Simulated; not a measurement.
**Mo2CCl2 MXene bilayer (AA) in a perpendicular field**

The cell holds 10 atoms: 4 Cl, 4 Mo and 2 C. Its edges and angles: a = 3.332 Å, b = 3.332 Å, c = 31.818 Å, α = 90.0°, β = 90.0°, γ = 120.0°. Regions: layer 1: Mo2CCl2 MXene, 5 atoms (2 Cl, 2 Mo and 1 C); layer 2: Mo2CCl2 MXene, 5 atoms (2 Cl, 2 Mo and 1 C). Vacuum lies along c.

```xyz
10
Lattice="3.3315 0.0000 0.0000 -1.6658 2.8852 0.0000 0.0000 0.0000 31.8177" Properties=species:S:1:pos:R:3
Cl    0.0000    1.9234    9.0000
Mo    1.6658    0.9617   10.7714
C     0.0000    0.0000   11.7003
Mo    0.0000    1.9234   12.6360
Cl    1.6658    0.9617   14.3981
Cl    0.0000    1.9234   17.4196
Mo    1.6658    0.9617   19.1817
C     0.0000    0.0000   20.1174
Mo    0.0000    1.9234   21.0462
Cl    1.6658    0.9617   22.8177
```

```yaml
method: plane-wave DFT, PBE-D3(BJ), built-in PAW (and 1 further level or step)
program: unnamed code
settings_of_one_run: cutoff 420 eV, 18×18×1 k-mesh, smearing width 0.02585 eV, 2 layers, stack Mo2CCl2 MXene bilayer (AA)
cost: 9 runs, 4.8 min in all on 4 threads of Intel Xeon 6975P-C (Granite Rapids), shared host (the runs of this entry)
notes: This run has no spin polarisation, although Mo can carry a moment. The program’s warnings: xc potential rough in thin density. The main runs have no spin polarisation; a magnetic state could lie lower and would change these results. Spin-orbit coupling is left out, which matters for the bands of elements this heavy. The MXene’s terminations sit over the metal atoms of its far layer; the site over carbon or nitrogen, which some compounds prefer, was not run.
gap_without_field: none
work_function_upper_face: 4.43 eV
equivalent_conductor_thickness_atoms_held: 15.3 Å
```

The induced dipole equals that of a perfect conductor 15.27 Å thick, while the outer atoms lie 13.82 Å apart. There is no gap over 0.03 eV, with or without the field.

[Logs are printed without paths, hosts, clocks, repeated set-up lines and the standing remarks that a program may print on its own settings, such as how far it seeks lower states.]

[Hosts, paths, dates, database ids (printed as entryN), source tags and the programs' standing remarks are cut or masked in the printed files.]

[Maps of the electrostatic potential energy from the program leave out the sawtooth potential of an applied field or a dipole correction, so their vacuum need not be flat; planar profiles and work functions include it.]
